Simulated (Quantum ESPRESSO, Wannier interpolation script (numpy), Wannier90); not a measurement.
# 1T CrSe2 monolayer: anisotropy of the anomalous Hall effect, part 2 of 2

Aim: see how the Hall vector of 1T CrSe2 monolayer follows the direction of the moments.

Quantum ESPRESSO and Wannier90; PBE, plane waves, spinors with spin–orbit coupling; Wannier interpolation.

So far. Step 3 (Relaxation): Over 9 geometries the lattice constant goes from 3.472 to 3.455 Å and the thickness between the outer atoms from 2.97 to 3.00 Å; the total force ends at 0.011 eV/Å. Step 4 (SCF on spinors, Quantum ESPRESSO): The run ends ferromagnetic, in the typed pattern.

## Step 8: Berry-phase sums

Level of this step: Wannier interpolation of PBE plane-wave DFT on spinors with spin-orbit coupling, PseudoDojo norm-conserving fully relativistic potentials; rigid bands, intrinsic parts; majority spin along the axis (Wannier interpolation script (numpy)).

Now the model is summed over the zone. Several meshes show the convergence; the finer ones use the symmetry of the state to skip equivalent points.

A script takes Wannier90's subspace and gauge as they are, with no iterations of its own, and reads the exact spin matrices. Pairs of states closer than 0.02 eV are damped in the spin and orbital sums (the key broadening serves the optics alone). Meshes are rounded to multiples of the Wannier mesh, and the results are averaged over the point group, which imposes its zeros and equalities. The cell holds 16.0 Å along the normal, vacuum included. Logs give S/cm of that cell; tables and results give the sheet's conductance, and components with a current or field along the normal have no meaning. The axis is that of the majority spin, which the programs print as a positive magnetization.

berry.in

```
seed = w
model = wannier90
reduce_mesh = true
fermi_energy = 0.34463
temperature = 100
threads = 4
electrons = 18
moments = -0.000 0.000 2.478  0.000 -0.000 -0.160  0.000 -0.000 -0.160
meshes = 55 55 1  115 115 1  175 175 1
outer_window = -13.71 21.46
frozen_window = -13.71 3.34
broadening = 0.2
plane = -0.5 -0.5 -0.0  1 0 0  0 1 0
plane_points = 61
node_window = 0.2
node_mesh = 14
```

Started as:

```console
> python berry.py berry.in
```

Log:

```text
Wannier interpolation of Berry-phase quantities

 bands 94, functions 28, k-points 25 (5 5 1), neighbours 8
 states in the outer window: 81 to 92; frozen: 23 to 25
 subspace: Omega_I = 30.0098 A^2 [...]; least singular value of the projections 3.66e-01; [...]; share on the trial orbitals 0.9688
 total spread 35.3894 A^2
   n      centre (A)                     spread (A^2)
   1    0.0000    0.0000    7.9950     2.4200
   2    0.0000    0.0000    7.9950     2.5617
   3    0.0000    0.0000    7.9950     0.7447
   4    0.0000    0.0000    7.9950     1.0899
   5    0.0000    0.0000    7.9950     0.7795
   6    0.0000    0.0000    7.9950     0.9329
[...]
sums are averaged over 12 operations of the point group (6 with time reversal)
 Fermi level of the model for 18 electrons at 100 K: 0.3194 eV (-25 meV from the typed one)
 model ready after 1 s

 anomalous Hall conductivity at the Fermi level (S/cm)
   mesh            T = 0: yz          zx          xy    |  T: yz          zx          xy       seconds   points summed
   55   55    1          0.0         0.0       168.3  |         0.0         0.0       166.8       1.3      3025
  115  115    1          0.0         0.0       162.9  |         0.0         0.0       164.0       0.6      1400
  175  175    1          0.0         0.0       161.2  |         0.0         0.0       164.7       1.2      3000
 mesh 55 55 1: spin Hall z:xy x:yz y:zx      -4.1      -3.3      -4.8; orbital     127.4     -39.0     149.3; Nernst   0.000   0.000   0.225
 mesh 115 115 1: spin Hall z:xy x:yz y:zx      -6.1      -3.3      -4.9; orbital     124.5     -38.7     153.1; Nernst   0.000   0.000   0.234
 mesh 175 175 1: spin Hall z:xy x:yz y:zx      -6.2      -3.3      -4.9; orbital     124.7     -38.7     152.9; Nernst   0.000   0.000   0.230
 largest part removed by the averaging on the shifted mesh 55 55 1 (noise of model and mesh): ahc 0, shc 1, ohc 9

 at the Fermi level, T = 100 K: states below 18.000, density of states 2.599 /eV a cell
 anomalous Nernst conductivity yz zx xy (A/(m K)):     0.000     0.000     0.230
 plasma energies xx yy zz (eV):    1.890    1.890    0.000
 spin moment of the model (muB):    0.000    0.000    2.218
 orbital moment about the atoms (muB):   0.0000   0.0000  -0.0331
 spin Hall conductivity ((hbar/e) S/cm); rows current, columns field
   x        14.5        0.0        0.0
             0.0      -14.5       -3.3
             0.0        4.9        0.0
   y         0.0      -14.5        3.3
           -14.5        0.0        0.0
            -4.9        0.0        0.0
   z         0.0       -6.2        0.0
             6.2        0.0        0.0
             0.0        0.0        0.0
 orbital (atom-centred) Hall conductivity ((hbar/e) S/cm); rows current, columns field
   x       157.8        0.0        0.0
             0.0     -157.8      -38.7
             0.0     -152.9        0.0
   y         0.0     -157.8       38.7
          -157.8        0.0        0.0
           152.9        0.0        0.0
   z         0.0      124.7        0.0
          -124.7        0.0        0.0
             0.0        0.0        0.0
[...]
curvature map on 61 x 61 points: largest |Omega| x y z (A^2)        0.2        0.2       40.3

 touching points of neighbouring bands within 0.2 eV: 0 found (0 s; the search isn't exhaustive)
    k (fractional)              lower band  E-EF (eV)  Chern number

 done after 6 s
```

Elapsed: 6.7 s, on 4 threads of Arm Neoverse V1, shared host; peak memory 0.2 GiB.

Counting electrons on the dense mesh moves the Fermi energy by -25 meV from the typed one; the mesh and smearing of the self-consistent run and the miss of the model all enter. All sums of the script use the moved value.

The model follows the run's bands within 1.5 eV of the Fermi energy to 8.2 meV r.m.s. and 52 meV at worst, inside the 50 and 400 meV that were set as limits.

On the meshes from coarse to fine the Hall conductance at 100 K reads 0.688, 0.677 and 0.680 e²/h. The last step changes it by under 1 %, so at the Fermi energy the sum has settled for this model.

On the meshes from coarse to fine the spin Hall component z:xy at 100 K reads -0.017, -0.025 and -0.026 (hbar/e) e²/h. The value is small.

T = 100 K, mesh [175, 175, 1]. Table of anomalous Hall conductivity, xy by shift of the Fermi energy, zero at the neutral filling:

shift of the Fermi energy (eV), anomalous Hall conductivity, xy (e²/h) and a bar from the least value:
```
    -1.50       1.03 ############################
    -1.40       0.41 #######################
    -1.30      -1.26 ##########
    -1.20       0.28 ######################
    -1.10      -1.38 #########
    -1.00      -2.58 
    -0.90      -0.64 ###############
    -0.80      -0.31 ##################
    -0.65       0.21 #####################
    -0.55       0.51 ########################
    -0.45       0.48 ########################
    -0.35       0.44 #######################
    -0.25       0.29 ######################
    -0.15       1.31 ##############################
    -0.05       0.94 ###########################
     0.00       0.68 #########################
     0.05       0.53 ########################
     0.15       0.40 #######################
     0.25       0.40 #######################
     0.35       0.37 #######################
     0.45       0.24 ######################
     0.55       0.01 ####################
     0.65      -0.31 ##################
     0.80      -0.65 ###############
     0.90      -0.57 ###############
     1.00      -0.32 #################
     1.10      -0.03 ####################
     1.20      -0.01 ####################
     1.30      -0.01 ####################
     1.40      -0.01 ####################
     1.50      -0.01 ####################
```

T = 100 K, mesh [175, 175, 1]. Table of spin Hall conductivity, z:xy by shift of the Fermi energy, zero at the neutral filling:

shift of the Fermi energy (eV), spin Hall conductivity, z:xy ((hbar/e) e²/h) and a bar from the least value:
```
    -1.50     -0.362 ###########
    -1.35     -0.332 ############
    -1.20     -0.393 ##########
    -1.05     -0.153 ################
    -0.95     -0.812 
    -0.80      0.393 ##############################
    -0.65      0.400 ##############################
    -0.50      0.205 #########################
    -0.35      0.085 ######################
    -0.20      0.166 ########################
    -0.05     -0.157 ################
     0.00     -0.026 ###################
     0.05      0.064 ######################
     0.20      0.178 #########################
     0.35      0.205 #########################
     0.50      0.262 ###########################
     0.65      0.274 ###########################
     0.80      0.300 ############################
     0.95      0.234 ##########################
     1.05      0.073 ######################
     1.20      0.001 ####################
     1.35     -0.001 ####################
     1.50      0.001 ####################
```

## Step 9: SCF on spinors, Quantum ESPRESSO

The moments are set along another axis, and the chain is run anew.

Starting order: parallel moments, majority spin along (1.00, 0.00, 0.00).

scf.in

```
&control
  calculation = 'scf', prefix = 'w', outdir = './tmp', pseudo_dir = './pseudo'
/
&system
  ibrav = 0, nat = 3, ntyp = 2
  ecutwfc = 80
  occupations = 'smearing', smearing = 'fd', degauss = 0.003675
  nbnd = 59
  noncolin = .true., lspinorb = .true.
  starting_magnetization(1) = 0.321, angle1(1) = 90.0000, angle2(1) = 0.0000
/
&electrons
  conv_thr = 1e-09, mixing_beta = 0.7, mixing_mode = 'local-TF', electron_maxstep = 100
/
CELL_PARAMETERS angstrom
 3.45522246 0.00000000 0.00000000
 -1.72761123 2.99231043 0.00000000
 0.00000000 0.00000000 15.99000000
ATOMIC_SPECIES
 Cr 1.0 Cr.upf
 Se 1.0 Se.upf
ATOMIC_POSITIONS crystal
 Cr 0.00000000 -0.00000000 0.50000000
 Se 0.33333333 0.66666667 0.59378858
 Se 0.66666667 0.33333333 0.40621142
K_POINTS automatic
 7 7 1 0 0 0
```

Started as:

```console
> OMP_NUM_THREADS=1 mpirun -n 4 pw.x -nk 4 -in scf.in > scf.out
```

Log:

```text
[excerpt: banner, timings and solver notes left out]
[banner, memory and clock lines left out]
     bravais-lattice index     =            0
     lattice parameter (alat)  =       6.5294  a.u.
     unit-cell volume          =    1115.6494 (a.u.)^3
     number of atoms/cell      =            3
     number of atomic types    =            2
     number of electrons       =        46.00
[...]
xc contribution           =    -123.24128974 Ry
     ewald contribution        =     547.30948917 Ry
     total magnetization       =     2.26    -0.00     0.00 Bohr mag/cell
     absolute magnetization    =     3.21 Bohr mag/cell
     convergence has been achieved in  19 iterations
     XML data file, charge density, pseudopotentials, collected wavefunctions
                                        0.00s GPU  (     447 calls)
                                        0.00s GPU  (     447 calls)
[key lines of the parts left out:]
!    total energy              =    -662.94644230 Ry
the Fermi energy is     0.3407 ev
```

The job ended after 5.1 min (4 MPI ranks).

Read from the output:

```yaml
fermi_energy: 0.3407 eV
magnetization: 2.26, 0, 0 μB
absolute_magnetization: 3.21 μB
```

The run ends ferromagnetic, in the typed pattern.

## Step 10: Wannier90

Wannier90 is run for this member, with up to 200 localisation steps.

w.win

```
num_wann = 28
num_bands = 94
exclude_bands = 1-28
dis_win_max = 21.46
dis_froz_max = 3.34
dis_num_iter = 200
dis_conv_tol = 1e-7
dis_mix_ratio = 0.8
num_iter = 200
conv_tol = 1e-6
conv_window = 4
num_print_cycles = 50
guiding_centres = true
spinors = true
spn_formatted = true
write_u_matrices = true
begin projections
f=0.000000,-0.000000,0.500000:s;d
f=0.333333,0.666667,0.593789:s;p
f=0.666667,0.333333,0.406211:s;p
end projections
begin unit_cell_cart
ang
 3.45522246 0.00000000 0.00000000
 -1.72761123 2.99231043 0.00000000
 0.00000000 0.00000000 15.99000000
end unit_cell_cart
begin atoms_frac
Cr 0.00000000 -0.00000000 0.50000000
Se 0.33333333 0.66666667 0.59378858
Se 0.66666667 0.33333333 0.40621142
end atoms_frac
mp_grid = 5 5 1
begin kpoints
 0.0000000000 0.0000000000 0.0000000000
 0.0000000000 0.2000000000 0.0000000000
 0.0000000000 0.4000000000 0.0000000000
 ... (the rest of the uniform mesh)
end kpoints
```

Started as:

```console
> OMP_NUM_THREADS=1 mpirun -n 4 wannier90.x w > wannier90.out
```

Log:

```text
[excerpt: banners, tables of k-points and intermediate centres left out]
                                    SYSTEM
                                    ------
                              Lattice Vectors (Ang)
                    a_1     3.455222   0.000000   0.000000
                    a_2    -1.727611   2.992310   0.000000
                    a_3     0.000000   0.000000  15.990000
                   Unit Cell Volume:     165.32218  (Ang^3)
                        Reciprocal-Space Vectors (Ang^-1)
                    b_1     1.818460   1.049889  -0.000000
[...]
 All done: wannier90 exiting
```

Read from the output:

```yaml
gauge_invariant_spread: 30.01 Å²
diagonal_spread: 0.03597 Å²
off_diagonal_spread: 5.346 Å²
total_spread: 35.39 Å²
```

Interpolated by postw90 (geninterp) along a path through the zone, the model misses the run's bands near the Fermi energy by 8.1 meV r.m.s. (41 meV at most).

## Step 11: Interpolation on dense meshes

The same sums are made on Wannier90's model.

berry.in

```
seed = w
model = wannier90
reduce_mesh = true
fermi_energy = 0.34071
temperature = 100
threads = 4
electrons = 18
moments = 2.473 -0.000 0.000  -0.163 0.000 -0.000  -0.163 0.000 -0.000
meshes = 55 55 1  115 115 1  175 175 1
outer_window = -13.71 21.46
frozen_window = -13.71 3.34
broadening = 0.2
plane = -0.5 -0.5 -0.0  1 0 0  0 1 0
plane_points = 61
node_window = 0.2
node_mesh = 14
```

Started as:

```console
> python berry.py berry.in
```

Log:

```text
Wannier interpolation of Berry-phase quantities

 bands 94, functions 28, k-points 25 (5 5 1), neighbours 8
 states in the outer window: 81 to 92; frozen: 24 to 25
 subspace: Omega_I = 30.0067 A^2 [...]; least singular value of the projections 3.66e-01; [...]; share on the trial orbitals 0.9688
 total spread 35.3883 A^2
   n      centre (A)                     spread (A^2)
   1    0.0000    0.0000    7.9950     2.4966
   2    0.0000    0.0000    7.9950     2.4966
   3    0.0000    0.0000    7.9950     0.9139
   4    0.0000    0.0000    7.9950     0.9139
   5    0.0000    0.0000    7.9950     0.8567
   6    0.0000    0.0000    7.9950     0.8567
[...]
sums are averaged over 4 operations of the point group (0 with time reversal)
 Fermi level of the model for 18 electrons at 100 K: 0.3185 eV (-22 meV from the typed one)
 model ready after 2 s

 anomalous Hall conductivity at the Fermi level (S/cm)
   mesh            T = 0: yz          zx          xy    |  T: yz          zx          xy       seconds   points summed
   55   55    1         -5.7         0.0         0.0  |        -5.7         0.0         0.0       1.2      3025
  115  115    1         -5.7         0.0         0.0  |        -5.7         0.0         0.0       1.4      3600
  175  175    1         -5.7         0.0         0.0  |        -5.7         0.0         0.0       3.1      8100
 mesh 55 55 1: spin Hall z:xy x:yz y:zx     -48.4       2.2       6.0; orbital     146.3     -40.2     132.2; Nernst  -0.004   0.000   0.000
 mesh 115 115 1: spin Hall z:xy x:yz y:zx     -47.9       2.2       6.1; orbital     142.7     -40.2     133.2; Nernst  -0.003   0.000   0.000
 mesh 175 175 1: spin Hall z:xy x:yz y:zx     -47.9       2.2       6.0; orbital     142.8     -40.2     133.3; Nernst  -0.003   0.000   0.000
 largest part removed by the averaging on the shifted mesh 55 55 1 (noise of model and mesh): ahc 1, shc 1, ohc 2

 at the Fermi level, T = 100 K: states below 18.000, density of states 2.548 /eV a cell
 anomalous Nernst conductivity yz zx xy (A/(m K)):    -0.003     0.000     0.000
 plasma energies xx yy zz (eV):    1.886    1.878    0.000
 spin moment of the model (muB):    2.216    0.000    0.000
 orbital moment about the atoms (muB):  -0.0359   0.0000   0.0000
 spin Hall conductivity ((hbar/e) S/cm); rows current, columns field
   x         1.0        0.0        0.0
             0.0       -0.7        2.2
             0.0       -2.8        0.0
   y         0.0      -12.7        3.7
           -14.6        0.0        0.0
             6.0        0.0        0.0
   z         0.0      -47.9        0.1
            47.1        0.0        0.0
            -1.5        0.0        0.0
 orbital (atom-centred) Hall conductivity ((hbar/e) S/cm); rows current, columns field
   x       160.2        0.0        0.0
             0.0     -164.7      -40.2
             0.0     -153.1        0.7
   y         0.0     -173.3       40.2
          -177.4        0.0        0.0
           133.3        0.0        0.0
   z         0.0      142.8        0.3
          -160.1        0.0        0.0
            -7.6        0.0        0.0
[...]
curvature map on 61 x 61 points: largest |Omega| x y z (A^2)        1.3        0.3       38.6

 touching points of neighbouring bands within 0.2 eV: 2 found (0 s; the search isn't exhaustive)
    k (fractional)              lower band  E-EF (eV)  Chern number
   0.0000   0.3849   0.0000       18      -0.132 line or unresolved
   0.0000  -0.3849   0.0000       18      -0.132 line or unresolved

 done after 9 s
```

The job ended after 9.9 s (4 threads; peak memory 0.2 GiB).

Counting electrons on the dense mesh moves the Fermi energy by -22 meV from the typed one; the mesh and smearing of the self-consistent run and the miss of the model all enter. All sums of the script use the moved value.

The model follows the run's bands within 1.5 eV of the Fermi energy to 8.1 meV r.m.s. and 41 meV at worst, inside the 50 and 400 meV that were set as limits.

The magnetic point group allows no Hall current in the plane, so the Hall and Nernst sums vanish at every filling.

## Step 12: Trends

| run | Hall conductance, xy (e²/h) | miss along the path near the Fermi energy, r.m.s. (eV) |
| --- | --- | --- |
| spin along (0.00, 0.00, 1.00) | 0.68 | 0.0082 |
| spin along (1.00, 0.00, 0.00) | 0 | 0.0081 |

## Step 13: Summary of results

| Quantity | Value |
| --- | --- |
| Hall conductance, xy, spin along (0.00, 0.00, 1.00) | 0.68 e²/h |
| Hall conductance, xy, spin along (1.00, 0.00, 0.00) | 0 e²/h |

The sheet's Hall conductance is 0.68 e²/h with the spin along the normal and 0 e²/h with it in the plane, where the symmetry of this direction forbids it at every filling. The free energy is lowest for spin along (1.00, 0.00, 0.00), by 0.50 meV a cell; on these meshes that difference is a rough guide at best. Only the intrinsic part is computed; wherever there are carriers, scattering adds side-jump and skew parts of either sign. The typed magnetic state was kept; it was not shown to be the lowest, and a real sample may order otherwise.

[Logs and program files are shortened in this print: banners, set-up blocks, solver, clock and traceback lines can be left out without a mark of their own.]

[Logs are printed without paths, hosts, clocks, repeated set-up lines and the standing remarks that a program may print on its own settings, such as how far it seeks lower states.]

[Hosts, paths, dates, database ids (printed as entryN), source tags and the programs' standing remarks are cut or masked in the printed files.]

[Where a cell is said to come from a database of computed structures, the database is the Materials Project.]

[Lattice constants of own cells that a recipe calls measured were typed without a cited source.]

[This study's Quantum ESPRESSO runs used version 7.5.]
